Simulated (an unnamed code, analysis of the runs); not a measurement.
# Scatterers in a linear Al chain, part 4 of 4

Which defect blocks the current most, and in which spin?

unnamed code; DFT LDA, plane waves, PAW; relaxation of a chain's period (the session's first sound run).

So far, absolute moment (μB): step 4 (relaxing the junction, spin collinear, defect O set into …) 5.63.

**7. Transmission between the leads (continued)**

Level of this step: DFT LDA, plane waves, PAW; transmission of a junction in a chain (unnamed code).

Projected DOS an atom over height of the atomic layer and energy from the Fermi level. Layers: Al Al Al Al Al Al Al LiAl Al Al Al Al Al Al (hydrogen named only where alone); broadened by a Gaussian of 0.15 eV, since few k-points sample the long cell.

Ten even steps from '_' (0.10 states/eV) to '@' (1.96 states/eV), each cell a mean:
```
--==--==--++--==--++--==--==
==++--++--++==**======++==++
============================
==--====--====::--++----==--
--==++--++====..--++++--==++
++++++**##++++..==++##++++**
%%%%@@@@@@####::####@@@@%%%%
%%%%%%####**##::##**##%%%%%%
......______..__............
__________..==--==..________
______..::::**==++::..______
____________..__..__________
....____________________....
....____________________....
____________________________
____________________________
____________________________
____________________________
____________________________
____________________________
____________________________
____________________________
```
Columns: height of the atomic layer (Å) from 0 to 31.1 (not evenly spaced); rows upwards: energy from the Fermi level (eV) from -3.98 to 1.47.

By hand: the program gives 2.5317 × 10^14 S/m² over the cell's cross-section of 56.25 Å² = 5.625 × 10^-19 m², so one cell conducts 1.424 × 10^-4 S. Divided by G0 = 2e²/h = 7.748 × 10^-5 S this is 1.84 G0, a resistance of 7.02 kΩ.

The conductance is 1.84 G₀, with 2 channels a spin open in the lead. The lead's Hamiltonian steps by 17.9 meV, which the program lets pass, though it counts in the error estimate.

**8. Landauer integrals**

This step: Landauer integrals over the computed T(E), interpolated linearly between its energies (analysis of the runs above).

Conductance and thermopower are moments of T(E) over the thermal window; sliding the window along E stands for a gate that leaves T(E) rigid.

This step gave:

| Property | Result |
| --- | --- |
| conductance at 300 K, interpolated from T(E) | 1.838 G₀ |
| thermopower at 300 K | -1.329 μV/K |
| Lorenz number over L0 | 0.9969 |

T(E) held rigid; rough near sharp steps of T(E). Conductance at 300 K against shift of the leads' level:

shift of the leads' level (eV), log10 conductance at 300 K (G₀) and a bar from the least value:
```
    -1.65       -0.2 ######################
    -1.55       -0.3 #####################
    -1.45       -0.4 ####################
    -1.40       -0.5 ##################
    -1.30       -0.8 ##############
    -1.20       -1.8 
    -0.45       -1.1 #########
    -0.35        0.0 ##########################
    -0.25        0.2 ############################
    -0.20        0.2 ############################
    -0.10        0.3 #############################
     0.00        0.3 #############################
     0.10        0.3 #############################
     0.20        0.3 #############################
     0.30        0.3 #############################
     0.35        0.3 #############################
     0.45        0.3 #############################
     0.55        0.3 #############################
     0.65        0.3 #############################
     0.75        0.3 #############################
     0.85        0.3 #############################
     0.90        0.3 ##############################
     1.00        0.4 ##############################
     1.10        0.3 #############################
     1.20        0.3 #############################
     1.30        0.3 #############################
     1.40        0.3 #############################
     1.45        0.3 ##############################
     1.55        0.3 ##############################
     1.65        0.3 ##############################
```

T(E) held rigid; rough near sharp steps of T(E). Table of thermopower at 300 K by shift of the leads' level:

```csv
shift of the leads' level (eV),thermopower at 300 K (μV/K)
-1.65,11.3
-1.60,13.2
-1.50,19.2
-1.45,24.3
-1.35,49.3
-1.30,83.5
-1.20,279
-0.50,-500
-0.45,-338
-0.35,-85.2
-0.30,-26.0
-0.20,-2.28
-0.15,-2.32
-0.05,-1.65
0.00,-1.33
0.05,-1.10
0.15,-0.639
0.20,-0.334
0.30,0.241
0.35,0.397
0.45,0.291
0.50,0.0427
0.60,-0.682
0.65,-1.07
0.70,-1.46
0.80,-3.57
0.85,-7.10
0.95,-3.26
1.00,3.89
1.10,9.26
1.15,4.67
1.20,-0.654
1.30,-4.42
1.35,-4.07
1.45,-2.70
1.50,-2.13
1.60,-1.30
1.65,-1.00
```

The two levels move by half the bias each and T(E) is held rigid. The current from the zero-bias T(E) by bias:

```csv
bias (V),current from the zero-bias T(E) (μA)
0.000,0
0.100,14.2
0.200,28.4
0.300,42.6
0.400,56.7
0.500,70.7
0.600,84.5
0.700,97.2
0.800,107
0.900,115
1.000,123
1.100,130
1.200,137
1.300,144
1.400,152
1.500,159
1.600,167
1.700,174
1.800,182
1.900,191
2.000,200
```

By hand, Mott's formula: S = −(π²k²T/3e) d ln T/dE, and π²k²T/3e = 7.33 μV/K × eV at 300 K. The computed T is 1.81 at -0.075 eV and 1.86 at +0.065 eV, so d ln T/dE ≈ 0.181 per eV and S ≈ -1.33 μV/K, against -1.33 from the integrals.

The thermopower is -1.33 μV/K. The Lorenz ratio is 1.00, where the Wiedemann-Franz law gives 1. Moving the level by up to 0.1 eV either way gives -2.1 to -0.89 μV/K.

**9. Results**

```
conductance of the perfect wire              : 2.00 G₀
conductance, Li placed at the side, top site : 1.84 G₀
thermopower, Li placed at the side, top site : -1.33 μV/K
```

Summed over the computed window, 77 % of the lead's open channels pass the defect; the conductance at 300 K is 1.84 G₀. With Li placed at the side, top site, 92 % of the conductance of that run's own lead (2.00 G₀) is left, so it scatters little at the Fermi level. The transmission with O set into the chain was not obtained (refused). Transport is coherent and elastic here: the atoms are frozen, so scattering by vibrations plays no part. Adsorbates are named by the site where they were placed; the distances after each relaxation show where they ended. The free region is short: held atoms still bear up to 0.5 eV/Å after a relaxation, and in that cell it isn't centred on the defect. No search over magnetic orders was made; another may lie lower. A cell with an odd number of electrons ran without spin; a level of the scatterer near the Fermi level could split if spin were allowed. The program marked the mesh across the current as unconverged: one point across may be too few, as where atoms come near their images or a face has no vacuum. The lead's cell of one atom keeps the chain straight and evenly spaced; a zigzag or dimerised form may lie lower.

Measured cost: 54 s on 4 threads of Arm Neoverse N1, shared host (unnamed code, SCF, transmission and DOS, LDA, LiAl14, 15 atoms, k-mesh 1×1×4, cutoff 420 eV).

[Logs are printed without paths, hosts, clocks, repeated set-up lines and the standing remarks that a program may print on its own settings, such as how far it seeks lower states.]

[Hosts, paths, dates, database ids (printed as entryN), source tags and the programs' standing remarks are cut or masked in the printed files.]
